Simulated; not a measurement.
Consider H6PbCBr3N (CH3NH3PbBr3).

The structure was built from a prototype and need not be the compound's stable phase.

```
C N H Pb Br
1.0
     5.82170    0.03332    0.00188
     0.03332    5.93974   -0.00244
     0.00188   -0.00244    5.75639
C N H Pb Br
1 1 6 1 3
Direct
  0.90475 0.95376 0.99980
  0.13285 0.06007 0.00023
  0.92875 0.77017 0.99900
  0.22830 0.01471 0.85313
  0.81098 0.00699 0.84330
  0.12387 0.23491 0.00100
  0.81076 0.00596 0.15675
  0.22816 0.01382 0.14689
  0.48510 0.49036 0.49999
  0.41955 0.54493 0.00000
  0.44086 0.98662 0.49975
  0.97599 0.41691 0.49987
```

The structure was relaxed with PBEsol-D3(BJ). The runs that relaxed it are not among those shown. Spin-orbit coupling is left out unless a run names it. PAW set soft_2, made with PBE.

Gaps computed with an electronic-structure code without a self-energy: PBEsol 2.00 eV and HSE06 2.68 eV.

Question: What gap should G0W0 on PBEsol give (4×4×4 mesh, 830 empty bands, screening to 150 eV, default PAW files)?

About 3.14 eV: on its mesh the run moves the gap from 2.00 eV by +1.14 eV. Among the scalar-relativistic levels given, HSE06 is nearest (−0.46 eV). Bands and cutoff are finite, so the gap is not at the basis limit. The miss can reach some tenths of an eV and take either sign; the mesh is an error of its own. Where an edge is built on 6p states of lead, bismuth or thallium, scalar-relativistic gaps usually stand too wide, by a few tenths to over one eV. The many-body steps are scalar-relativistic: spin-orbit coupling is not in them.

Measured cost of the runs behind these results (H6PbCBr3N, 12 atoms, k-mesh 4×4×4, cutoff 420 eV), all on 1 × NVIDIA H100 80GB HBM3 (shared by up to 6 runs) with 3 threads of AMD EPYC 7R13 (Zen 3), shared host:

| run | level | empty bands | screening cutoff | frequencies | wall time |
| --- | --- | --- | --- | --- | --- |
| SCF and bands | PBEsol | – | – | – | 15 s |
| G0W0 | PBEsol | 830 | 150 eV | contour deformation | 3.7 min |
| SCF and bands | HSE06 | – | – | – | 53 s |

[Paths, hosts, dates, memory and timing lines, banners, echoed tables and standing remarks are left out of the program output.]

[Logs are printed without paths, hosts, clocks, repeated set-up lines and the standing remarks that a program may print on its own settings, such as how far it seeks lower states.]

[Runs of the session that timed out or met a known fault of the program may be left out.]

[Cells called generated may have been cut or substituted from an entry of the Crystallography Open Database or the Materials Project.]

[Hosts, paths, dates, database ids (printed as entryN), source tags and the programs' standing remarks are cut or masked in the printed files.]
